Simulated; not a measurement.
**Work function of Ta(110): what the settings cost and change**

The cell holds 7 atoms: 7 Ta. Cell: a = 2.867 Å, b = 2.867 Å, c = 32.043 Å, α = 90.0°, β = 90.0°, γ = 70.5°. Vacuum lies along c.

```
method                                               : plane-wave DFT, PBE, built-in PAW (and 8 further levels or steps)
program                                              : unnamed code
settings of one run                                  : metal Ta, face 110, setting PBE, built-in PAW (420 eV)
cost                                                 : 11 runs, 76 min in all on 2 threads of Arm Neoverse N1, shared host (the runs of this entry)
notes                                                : The program’s warnings: xc potential rough in thin density. The ladder’s slabs use the tabulated experimental lattice constant (two decimals; a low-temperature value for the alkali metals).
work function, PBE, built-in PAW (420 eV)              : 4.789 eV
work function, LDA, built-in PAW (420 eV)              : 5.013 eV
work function, RPBE, built-in PAW (420 eV)             : 4.670 eV
work function, r2SCAN, built-in PAW (500 eV)           : 4.892 eV
work function, PBE, all layers relaxed               : 4.740 eV
work function, PBE with spin-orbit coupling (420 eV) : 4.789 eV
```

PBE on the default files gives 4.79 eV, and the settings tried spread the value from 4.67 to 5.01 eV. At one geometry LDA lies 0.22 eV above PBE.

[Logs are printed without paths, hosts, clocks, repeated set-up lines and the standing remarks that a program may print on its own settings, such as how far it seeks lower states.]

[Hosts, paths, dates, database ids (printed as entryN), source tags and the programs' standing remarks are cut or masked in the printed files.]

[Maps of the electrostatic potential energy from the program leave out the sawtooth potential of an applied field or a dipole correction, so their vacuum need not be flat; planar profiles and work functions include it.]
